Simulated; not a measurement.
# Calculated records

**I(V) of Al(111) + 4 layers Os(0001) / 4.0 Å vacuum / Al(111)**

The cell holds 26 atoms: 22 Al and 4 Os. Cell: a = 2.862 Å, b = 2.862 Å, c = 72.808 Å, α = 90.0°, β = 90.0°, γ = 120.0°. It derives from Al and Os. Regions: left lead, 15 atoms (11 Al and 4 Os); right lead, 11 atoms (11 Al). Vacuum lies along c.

```
method                    : plane-wave DFT, PBE, PAW files; density and current solved under bias between two reservoirs (Landauer), atoms on ideal sites; PAW set soft_1 (and 1 further level or step)
program                   : unnamed code
settings of one run       : cutoff 420 eV, 8×8×1 k-mesh, Fermi-Dirac occupations, smearing width 0.1 eV, lead face Al(111), overlayer Os(0001), overlayer layers 4, gap 4 A, plane to plane, PAW set soft 1
cost                      : 1 run, 7.6 min in all on 4 threads of Arm Neoverse V1, shared host (the runs of this entry)
notes                     : The program’s warnings: xc potential rough in thin density. On every other k-point the current differs by up to 9.0 % (at -1 V), a sign, though no proof, that the mesh serves. Spin-orbit coupling is left out, which matters for Os.
conductance at 0 V        : 1.1e14 S/m²
current density at -1 V   : -1.70e14 A/m²
current density at -0.5 V : -6.78e13 A/m²
current density at 0.5 V  : 6.11e13 A/m²
current density at 1 V    : 1.34e14 A/m²
voltage drop at 1 V       : 0.916 V
```

The junction passes 1.3e14 A/m² at 1 V and has a conductance of 1.1e14 S/m² at 0 V. With 0.099 G0 per surface cell the junction lies between tunnelling and contact.

[Logs are printed without paths, hosts, clocks, repeated set-up lines and the standing remarks that a program may print on its own settings, such as how far it seeks lower states.]

[Hosts, paths, dates, database ids (printed as entryN), source tags and the programs' standing remarks are cut or masked in the printed files.]
